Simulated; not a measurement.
## Simulated STM of Pb(322)

What would an STM show on Pb(322) at several biases?

Calculated with an electronic-structure code; plane-wave DFT, r2SCAN, built-in PAW, in the first sound run; inputs show where later runs differ.

This is a report of a sequence of runs, with most program output left out.

**1. Set-up**

The cell holds 15 atoms: 15 Pb. Cell: a = 3.500 Å, b = 14.432 Å, c = 25.404 Å, α = 90.0°, β = 90.0°, γ = 90.0°. Vacuum lies along c.

**2. Relaxation**

The structure is relaxed first, because levels and dipoles at a surface follow the positions of the outer atoms.

The input, input.yaml:

```yaml
crystal:
  lattice:
    - [3.50017857, 0.0, 0.0]
    - [0.0, 14.43160594, 0.0]
    - [0.0, 0.0, 25.4038594075]
  atoms:
    - { symbol: Pb, position: [0.5, 0.38235294, 0.3345948292] }
    - { symbol: Pb, position: [0.0, 0.17647059, 0.3582241393] }
    - { symbol: Pb, position: [0.5, 0.97058824, 0.3818534494] }
    - { symbol: Pb, position: [0.0, 0.76470588, 0.4054827596] }
    - { symbol: Pb, position: [0.5, 0.55882353, 0.4291120697] }
    - { symbol: Pb, position: [0.0, 0.35294118, 0.4527413798] }
    - { symbol: Pb, position: [0.5, 0.14705882, 0.4763706899] }
    - { symbol: Pb, position: [0.0, 0.94117647, 0.5] }
    - { symbol: Pb, position: [0.5, 0.73529412, 0.5236293101] }
    - { symbol: Pb, position: [0.0, 0.52941176, 0.5472586202] }
    - { symbol: Pb, position: [0.5, 0.32352941, 0.5708879303] }
    - { symbol: Pb, position: [0.0, 0.11764706, 0.5945172404] }
    - { symbol: Pb, position: [0.5, 0.91176471, 0.6181465506] }
    - { symbol: Pb, position: [0.0, 0.70588235, 0.6417758607] }
    - { symbol: Pb, position: [0.5, 0.5, 0.6654051708] }
kpoints:
  mp_grid: { grid: [8, 2, 1] }
hamiltonian:
  xc: r2scan
scf:
  occupations: { method: fermi_dirac, width: 0.1 }
  convergence: { dr2_threshold: 1.0e-08 }
efield:
  axis: 3
  dipole_correction: true
  ramp_position: 0.97
  ramp_width: 0.06
relax:
  f_tol: 0.015
  max_steps: 90
  constraints: [{ sites: [0, 1, 2, 3, 4] }]
output:
  write_potential: true
  write_density: true
  volumetric_format: npy
```

Launch:

```bash
dft run input.yaml --threads 4 --pin off --max-ram 12288MiB --backend cpu --events-out ev --progress --plain --runs-dir out
```

Elapsed: 12 min, on 4 threads of Intel Xeon Platinum 8488C (Sapphire Rapids), shared host; peak memory 6.2 GiB; 46 min of CPU time.

Step by step:

| step | energy less that of the first step (eV) | largest force component (eV/Å) |
| --- | --- | --- |
| 1 | 0.0000 | 0.3395 |
| 2 | -0.0884 | 0.1621 |
| 3 | -0.1104 | 0.0778 |
| 4 | -0.1102 | 0.0688 |
| 5 | -0.1155 | 0.0112 |
| 6 | -0.1159 | 0.0110 |
| 7 | -0.1161 | 0.0033 |

Relaxation step 4 was tried and not accepted.

The run keeps the 2 symmetry operations that it works with, so distortions that break them were not tested.

The atoms that moved most (Å):

| atom | dx | dy | dz | length |
| --- | --- | --- | --- | --- |
| Pb13 | 0.000 | -0.145 | -0.254 | 0.292 |
| Pb14 | 0.000 | -0.283 | -0.019 | 0.284 |
| Pb12 | 0.000 | -0.124 | -0.178 | 0.217 |
| Pb6 | 0.000 | -0.022 | -0.139 | 0.141 |
| Pb15 | 0.000 | -0.077 | -0.117 | 0.140 |
| Pb8 | 0.000 | -0.075 | -0.109 | 0.133 |
| Pb10 | 0.000 | -0.108 | 0.002 | 0.108 |
| Pb7 | 0.000 | -0.046 | -0.082 | 0.094 |

Numbers from this step:

| Property | Result |
| --- | --- |
| energy at zero smearing | -178810.4662 eV |
| work function, upper face | 3.834 eV |
| dipole along the normal | -0.002357 e·Å |

The relaxation took 7 steps and lowered the energy by 0.12 eV; the largest force on the free atoms ends at 0.0033 eV/Å.

The work function of the upper face is 3.83 eV.

**3. Images and spectra**

This step: plane-wave DFT, r2SCAN, built-in PAW; Tersoff-Hamann images.

In the Tersoff-Hamann model the current follows the density of the states between the Fermi level and the bias, at the tip's place. That density is a faint tail, so the mesh is dense, empty bands are added and converged tightly, and narrow windows give the spectrum.

The input, input.yaml:

```yaml
crystal:
  lattice:
    - [3.50017857, 0.0, 0.0]
    - [0.0, 14.43160594, 0.0]
    - [0.0, 0.0, 25.4038594075]
  atoms:
    - { symbol: Pb, position: [0.5, 0.38235294, 0.3345948292] }
    - { symbol: Pb, position: [0.0, 0.17647059, 0.3582241393] }
    - { symbol: Pb, position: [0.5, 0.97058824, 0.3818534494] }
    - { symbol: Pb, position: [0.0, 0.76470588, 0.4054827596] }
    - { symbol: Pb, position: [0.5, 0.55882353, 0.4291120697] }
    - { symbol: Pb, position: [0.0, 0.3514183234, 0.4472514003] }
    - { symbol: Pb, position: [0.5, 0.1438638712, 0.4731490831] }
    - { symbol: Pb, position: [0.0, 0.9359654613, 0.4956980394] }
    - { symbol: Pb, position: [0.5, 0.7295028648, 0.5221390372] }
    - { symbol: Pb, position: [0.0, 0.5219372821, 0.5473374983] }
    - { symbol: Pb, position: [0.5, 0.3213789298, 0.5723166253] }
    - { symbol: Pb, position: [0.0, 0.1090561633, 0.5875269149] }
    - { symbol: Pb, position: [0.5, 0.9017266011, 0.6081544582] }
    - { symbol: Pb, position: [0.0, 0.6862769189, 0.6410367441] }
    - { symbol: Pb, position: [0.5, 0.4946731633, 0.6607892119] }
kpoints:
  mp_grid: { grid: [18, 4, 1] }
hamiltonian:
  xc: r2scan
scf:
  occupations: { method: fermi_dirac, width: 0.05 }
  convergence: { dr2_threshold: 1.0e-09 }
  n_extra_bands: 30
efield:
  axis: 3
  dipole_correction: true
  ramp_position: 0.97
  ramp_width: 0.06
output:
  band_densities:
    - { e_range: [-0.05, 0] }
    - { e_range: [-0.4, 0] }
    - { e_range: [-1.2, 0] }
    - { e_range: [0, 0.05] }
    - { e_range: [0, 0.4] }
    - { e_range: [0, 1.2] }
    - { e_range: [-2.0, -1.8] }
    - { e_range: [-1.8, -1.6] }
    - { e_range: [-1.6, -1.4] }
    - { e_range: [-1.4, -1.2] }
    - { e_range: [-1.2, -1.0] }
    - { e_range: [-1.0, -0.8] }
    - { e_range: [-0.8, -0.6] }
    - { e_range: [-0.6, -0.4] }
    - { e_range: [-0.4, -0.2] }
    - { e_range: [-0.2, 0.0] }
    - { e_range: [0.0, 0.2] }
    - { e_range: [0.2, 0.4] }
    - { e_range: [0.4, 0.6] }
    - { e_range: [0.6, 0.8] }
    - { e_range: [0.8, 1.0] }
    - { e_range: [1.0, 1.2] }
    - { e_range: [1.2, 1.4] }
    - { e_range: [1.4, 1.6] }
    - { e_range: [1.6, 1.8] }
    - { e_range: [1.8, 2.0] }
  band_residual_tolerance: 0.0001
  dos: { projected: true, e_range: [-5, 4] }
  write_potential: true
  write_density: true
  volumetric_format: npy
```

Run time: 11 min. Hardware: 4 threads; peak memory 10 GiB; 42 min of CPU time.

This step gave:

| Property | Result |
| --- | --- |
| energy at zero smearing | -178810.5033 eV |
| work function, upper face | 3.818 eV |
| dipole along the normal | -0.001005 e·Å |
| decay constant at -0.05 V | 1.082 Å⁻¹ |
| decay constant at -0.4 V | 1.110 Å⁻¹ |
| decay constant at -1.2 V | 1.139 Å⁻¹ |
| decay constant at +0.05 V | 1.088 Å⁻¹ |
| decay constant at +0.4 V | 1.076 Å⁻¹ |
| decay constant at +1.2 V | 0.9951 Å⁻¹ |

Tip height over the top atom over a1 and a2. Constant current at the density 3.629e-06 e/Å^3, sample bias +0.05 V.

Values in Å, 12 rows by 16 columns, each cell a mean:
```
3.28 3.29 3.29 3.29 3.30 3.30 3.31 3.31 3.31 3.31 3.30 3.30 3.30 3.29 3.29 3.28
3.49 3.49 3.49 3.49 3.49 3.49 3.49 3.49 3.49 3.49 3.49 3.49 3.49 3.49 3.49 3.49
3.67 3.67 3.67 3.66 3.66 3.65 3.64 3.64 3.64 3.64 3.65 3.65 3.66 3.66 3.67 3.67
3.73 3.73 3.72 3.71 3.70 3.69 3.68 3.68 3.67 3.68 3.68 3.69 3.70 3.71 3.72 3.73
3.76 3.75 3.75 3.73 3.72 3.71 3.70 3.69 3.69 3.69 3.70 3.71 3.73 3.74 3.75 3.76
3.88 3.88 3.86 3.84 3.82 3.79 3.76 3.75 3.74 3.75 3.77 3.80 3.83 3.85 3.87 3.88
3.80 3.79 3.77 3.74 3.71 3.67 3.63 3.60 3.60 3.61 3.64 3.68 3.72 3.76 3.78 3.80
3.33 3.32 3.30 3.26 3.22 3.17 3.12 3.09 3.08 3.10 3.14 3.19 3.24 3.28 3.31 3.33
2.62 2.62 2.61 2.59 2.57 2.55 2.53 2.52 2.52 2.53 2.54 2.56 2.58 2.60 2.61 2.62
2.76 2.76 2.76 2.76 2.75 2.75 2.75 2.75 2.75 2.75 2.75 2.75 2.75 2.76 2.76 2.76
3.00 3.00 3.00 3.00 3.00 3.00 3.00 3.00 3.00 3.00 3.00 3.00 3.00 3.00 3.00 3.00
3.14 3.14 3.14 3.14 3.15 3.15 3.15 3.15 3.15 3.15 3.15 3.15 3.15 3.14 3.14 3.14
```
Columns: a1 from 0 to 0.963; rows upwards: a2 from 0 to 0.963.

Tip height over the top atom over a1 and a2. Constant current at the density 9.653e-05 e/Å^3, sample bias +1.2 V.

Ten even steps from '0' (2.21 Å) to '9' (4.09 Å):
```
222222222222222222222222222
333333333333333333333333333
333333333333333333333333333
444444444444444444444444444
555555555555555555555555555
666666665555555555556666666
666666666666666666666666666
777777777766666666777777777
777777777777777777777777777
777777777777777777777777777
888888888888888888888888888
999999999999999999999999999
999999999999999999999999999
999999999999999999999999999
999999999999999999999999999
888888999999999999999988888
777777778888888888887777777
666666666666666666666666666
444444444444444444444444444
111122222222222222222222111
000000000000000000000000000
000000000000000000000000000
000000000000000000000000000
000000000000000000000000000
000000000000000000000000000
111111111111111111111111111
111111111111111111111111111
```
Columns: a1 from 0 to 0.963; rows upwards: a2 from 0 to 0.963.

Tip height over the top atom over a1 and a2. Constant current at the density 3.118e-06 e/Å^3, sample bias -0.05 V.

Ten even steps from '_' (2.24 Å) to '@' (3.95 Å):
```
++++++++++++++++++++****************++++++++++++++++++
******************************************************
******************************************************
######################################################
######################################################
%%%%%%%%%%%%%%%%%%%%################%%%%%%%%%%%%%%%%%%
%%%%%%%%%%%%%%%%%%%%%%%%%%%%%%%%%%%%%%%%%%%%%%%%%%%%%%
%%%%%%%%%%%%%%%%%%%%%%%%%%%%%%%%%%%%%%%%%%%%%%%%%%%%%%
%%%%%%%%%%%%%%%%%%%%%%%%%%%%%%%%%%%%%%%%%%%%%%%%%%%%%%
%%%%%%%%%%@@@@@@@@@@@@@@@@@@@@@@@@@@@@@@@@@@@@%%%%%%%%
%%%%@@@@@@@@@@@@@@@@@@@@@@@@@@@@@@@@@@@@@@@@@@@@@@@@%%
@@@@@@@@@@@@@@@@@@@@@@@@@@@@@@@@@@@@@@@@@@@@@@@@@@@@@@
@@@@@@@@@@@@@@@@@@@@@@@@@@@@@@@@@@@@@@@@@@@@@@@@@@@@@@
%%%%%%%%%%@@@@@@@@@@@@@@@@@@@@@@@@@@@@@@@@@@@@%%%%%%%%
####%%%%%%%%%%%%%%%%%%%%@@@@@@@@%%%%%%%%%%%%%%%%%%%%##
**********####################################********
============++++++++++++++++++++++++++++++++==========
..............::::::::::::::::::::::::::::............
______________________________________________________
______________________________________________________
::::::............................................::::
::::::::::::::::::::::::::::::::::::::::::::::::::::::
------------------------------------------------------
======================================================
======================================================
++++++++++++++++++++++++++++++++++++++++++++++++++++++
++++++++++++++++++++++++++++++++++++++++++++++++++++++
```
Columns: a1 from 0 to 0.963; rows upwards: a2 from 0 to 0.963.

Tip height over the top atom over a1 and a2. Constant current at the density 5.509e-05 e/Å^3, sample bias -1.2 V.

Ten even steps from '0' (2.21 Å) to '9' (4.05 Å):
```
222222222222222222222222222
333333333333333333333333333
333333333333333333333333333
444444444444444444444444444
555555555555555555555555555
666666666666666666666666666
777777776666666666667777777
777777777777777777777777777
888888888888888888888888888
888888888899999999888888888
999999999999999999999999999
999999999999999999999999999
999999999999999999999999999
999999999999999999999999999
888888889999999999998888888
777777778888888888887777777
666666666666666666666666666
444444444444444444444444444
222222222222222222222222222
000000000000111100000000000
000000000000000000000000000
000000000000000000000000000
000000000000000000000000000
000000000000000000000000000
111111111111111111111111111
111111111111111111111111111
222222222222222222222222222
```
Columns: a1 from 0 to 0.963; rows upwards: a2 from 0 to 0.963.

Density over a1 and a2. Constant height 3.5 Å over the top atom, sample bias -0.4 V.

Values in units of 1e-5 e/Å³, 12 rows by 16 columns, each cell a mean:
```
0.8 0.8 0.8 0.8 0.8 0.8 0.8 0.8 0.8 0.8 0.8 0.8 0.8 0.8 0.8 0.8
1.1 1.1 1.1 1.1 1.1 1.1 1.1 1.1 1.1 1.1 1.1 1.1 1.1 1.1 1.1 1.1
1.7 1.7 1.7 1.6 1.6 1.5 1.5 1.5 1.5 1.5 1.5 1.5 1.6 1.6 1.7 1.7
2.3 2.3 2.3 2.2 2.2 2.2 2.2 2.1 2.1 2.1 2.2 2.2 2.2 2.3 2.3 2.3
3.0 3.1 3.2 3.3 3.4 3.6 3.7 3.8 3.8 3.7 3.6 3.5 3.4 3.2 3.1 3.1
4.1 4.2 4.4 4.7 5.1 5.4 5.7 5.9 5.9 5.8 5.6 5.3 4.9 4.6 4.3 4.2
3.5 3.5 3.7 3.9 4.2 4.4 4.6 4.8 4.8 4.7 4.5 4.3 4.1 3.8 3.6 3.5
1.4 1.5 1.5 1.6 1.6 1.7 1.7 1.8 1.8 1.8 1.7 1.7 1.6 1.5 1.5 1.4
0.4 0.4 0.4 0.4 0.4 0.4 0.4 0.4 0.4 0.4 0.4 0.4 0.4 0.4 0.4 0.4
0.3 0.3 0.3 0.3 0.3 0.3 0.3 0.3 0.3 0.3 0.3 0.3 0.3 0.3 0.3 0.3
0.4 0.4 0.4 0.4 0.4 0.4 0.4 0.4 0.4 0.4 0.4 0.4 0.4 0.4 0.4 0.4
0.6 0.6 0.6 0.6 0.6 0.6 0.6 0.6 0.6 0.6 0.6 0.6 0.6 0.6 0.6 0.6
```
Columns: a1 from 0 to 0.963; rows upwards: a2 from 0 to 0.963.

Local density of states 4 A over the top atom against energy, zero at the Fermi level; values in e/(Å³ eV):

| energy (eV) | mean over the cell | over Pb (atom 15) |
| --- | --- | --- |
| -1.90 | 5.7e-6 | 2.2e-5 |
| -1.70 | 5.0e-6 | 1.9e-5 |
| -1.50 | 2.5e-6 | 9.7e-6 |
| -1.30 | 2.2e-6 | 8.5e-6 |
| -1.10 | 2.2e-6 | 8.0e-6 |
| -0.90 | 2.1e-5 | 7.5e-5 |
| -0.70 | 2.2e-5 | 8.1e-5 |
| -0.50 | 1.3e-5 | 4.1e-5 |
| -0.30 | 1.7e-5 | 5.9e-5 |
| -0.10 | 1.3e-5 | 3.4e-5 |
| -0.03 | 2.1e-5 | 5.4e-5 |
| 0.03 | 2.4e-5 | 4.0e-5 |
| 0.10 | 2.4e-5 | 5.6e-5 |
| 0.30 | 2.3e-5 | 8.1e-5 |
| 0.50 | 4.0e-5 | 1.2e-4 |
| 0.70 | 2.3e-5 | 9.2e-5 |
| 0.90 | 2.4e-5 | 7.8e-5 |
| 1.10 | 4.5e-5 | 1.5e-4 |
| 1.30 | 5.6e-5 | 1.5e-4 |
| 1.50 | 9.2e-5 | 2.6e-4 |
| 1.70 | 5.0e-5 | 1.2e-4 |
| 1.90 | 1.1e-4 | 3.2e-4 |

States from -0.4 to 0 eV. Table of planar mean of the window's density by height over the top atom:

| height over the top atom (Å) | planar mean of the window's density (e/Å³) |
| --- | --- |
| 1.50 | 0.00112 |
| 1.75 | 7.1e-4 |
| 2.00 | 4.4e-4 |
| 2.25 | 2.6e-4 |
| 2.50 | 1.6e-4 |
| 2.75 | 9.2e-5 |
| 3.00 | 5.4e-5 |
| 3.25 | 3.1e-5 |
| 3.50 | 1.8e-5 |
| 3.75 | 1.0e-5 |
| 4.00 | 5.9e-6 |
| 4.25 | 3.4e-6 |
| 4.50 | 1.9e-6 |
| 4.75 | 1.1e-6 |
| 5.00 | 6.4e-7 |
| 5.25 | 3.7e-7 |
| 5.50 | 2.1e-7 |
| 5.75 | 1.2e-7 |
| 6.00 | 7.0e-8 |
| 6.25 | 4.0e-8 |
| 6.50 | 2.3e-8 |
| 6.75 | 1.4e-8 |
| 7.00 | 7.9e-9 |

Projected DOS per atom over height of the atomic layer and energy from the Fermi level. Layers: Pb Pb Pb Pb Pb Pb Pb Pb Pb Pb Pb2 Pb Pb Pb from below.

Values in states/eV, 22 rows by 14 columns, each cell a mean:
```
0.47 0.57 0.58 0.55 0.54 0.58 0.66 0.59 0.64 0.61 0.54 0.52 0.57 0.53
0.67 0.71 0.67 0.60 0.74 0.81 0.71 0.55 0.65 0.82 0.64 0.65 0.68 0.73
0.93 0.81 0.54 0.51 0.61 0.93 0.70 0.55 0.70 0.86 0.57 0.59 0.82 0.80
0.83 0.78 0.67 0.71 0.65 0.83 0.64 0.83 0.64 0.80 0.69 0.71 0.72 0.76
0.94 0.73 0.83 1.03 0.65 0.69 0.78 0.93 0.77 0.72 0.83 0.83 0.87 0.88
0.68 0.70 0.73 0.81 0.59 0.53 0.64 0.62 0.70 0.48 0.70 0.75 0.70 0.62
0.81 0.88 0.82 0.76 0.71 0.63 0.61 0.47 0.66 0.58 0.75 0.78 0.90 0.77
0.67 0.53 0.55 0.54 0.67 0.37 0.37 0.30 0.39 0.39 0.59 0.57 0.56 0.61
0.69 0.49 0.62 0.44 0.51 0.28 0.27 0.27 0.28 0.32 0.53 0.64 0.49 0.62
0.84 0.63 0.74 0.78 0.60 0.37 0.49 0.39 0.45 0.32 0.75 0.69 0.61 0.71
0.66 0.49 0.60 0.60 0.65 0.42 0.38 0.49 0.41 0.37 0.65 0.61 0.46 0.57
0.85 0.66 0.51 0.55 0.47 0.52 0.49 0.42 0.50 0.50 0.48 0.52 0.66 0.79
0.54 0.42 0.40 0.42 0.40 0.42 0.35 0.33 0.36 0.38 0.41 0.39 0.45 0.56
0.49 0.53 0.44 0.49 0.49 0.50 0.54 0.50 0.51 0.50 0.48 0.48 0.53 0.52
0.82 0.83 0.75 0.83 0.76 0.79 0.75 0.75 0.73 0.74 0.83 0.78 0.82 0.73
0.61 0.78 0.84 0.73 0.73 0.88 0.89 0.95 0.87 0.92 0.73 0.83 0.86 0.71
0.38 0.51 0.58 0.54 0.60 0.65 0.63 0.66 0.63 0.68 0.55 0.52 0.49 0.42
0.23 0.27 0.25 0.27 0.34 0.36 0.37 0.32 0.35 0.40 0.31 0.26 0.24 0.27
0.09 0.15 0.19 0.19 0.17 0.17 0.24 0.30 0.28 0.19 0.15 0.20 0.14 0.12
0.01 0.01 0.03 0.02 0.03 0.02 0.03 0.03 0.04 0.03 0.02 0.03 0.01 0.02
0.00 0.00 0.00 0.00 0.00 0.00 0.00 0.00 0.00 0.00 0.00 0.00 0.00 0.00
0.00 0.00 0.00 0.00 0.00 0.00 0.00 0.00 0.00 0.00 0.00 0.00 0.00 0.00
```
Columns: height of the atomic layer (Å) from 8.5 to 16.8 (not evenly spaced); rows upwards: energy from the Fermi level (eV) from -4.97 to 3.92.

Band density in the cb plane at fractional x = 0.500, with atoms of Pb within 0.2 Å of it.

Values in units of 1e-3 Å⁻³, 13 rows by 16 columns, each cell a mean:
```
0.0 0.3 1.7 2.4 2.3 2.5 0.5 0.4 1.6 1.1 1.7 1.2 0.2 0.0 0.0 0.0
0.0 0.2 1.0 1.6 0.9 0.6 0.2 0.8 2.8 2.3 1.5 1.1 0.2 0.0 0.0 0.0
0.0 0.1 0.4 0.9 0.6 0.5 0.5 0.9 1.3 1.2 0.7 0.6 0.2 0.0 0.0 0.0
0.0 0.1 0.3 0.8 0.7 0.5 0.7 1.0 1.1 0.4 0.5 0.6 0.3 0.1 0.0 0.0
0.0 0.0 0.2 0.9 1.6 0.9 1.0 1.3 1.0 0.3 0.3 0.5 0.3 0.1 0.0 0.0
0.0 0.0 0.3 1.2 1.8 1.8 1.8 0.4 0.3 0.5 0.7 1.1 0.9 0.2 0.0 0.0
0.0 0.1 0.4 1.1 0.9 1.2 1.6 0.4 0.5 0.9 1.0 1.3 1.3 0.2 0.0 0.0
0.1 0.7 0.9 1.4 1.3 0.7 0.4 0.7 1.0 0.9 1.1 0.6 0.4 0.1 0.0 0.0
0.2 1.2 1.6 1.1 1.1 0.5 0.2 1.8 1.9 1.5 1.3 0.3 0.0 0.0 0.0 0.0
0.1 0.5 0.9 0.6 0.4 0.4 0.8 1.4 1.1 1.5 1.3 0.3 0.0 0.0 0.0 0.0
0.1 0.3 0.6 0.4 0.3 1.0 1.5 1.4 0.6 1.1 1.1 0.4 0.1 0.0 0.0 0.0
0.1 0.3 0.7 0.6 0.6 1.3 0.9 0.6 0.7 1.0 1.2 0.5 0.1 0.0 0.0 0.0
0.0 0.3 1.1 1.0 2.2 2.6 1.0 0.2 0.5 0.7 1.2 0.6 0.1 0.0 0.0 0.0
```
Columns run along c (16.0 Å, from fractional 0.23 to 0.86 of the cell), rows up along b (14.4 Å). Atoms in or near the plane, at fractional coordinates: Pb at (0.33, 0.38), Pb at (0.38, 0.97), Pb at (0.43, 0.56), Pb at (0.47, 0.14), Pb at (0.52, 0.73), Pb at (0.57, 0.32), Pb at (0.61, 0.90), Pb at (0.66, 0.49).

[end of part 1 of 2]

[Logs are printed without paths, hosts, clocks, repeated set-up lines and the standing remarks that a program may print on its own settings, such as how far it seeks lower states.]

[Hosts, paths, dates, database ids (printed as entryN), source tags and the programs' standing remarks are cut or masked in the printed files.]
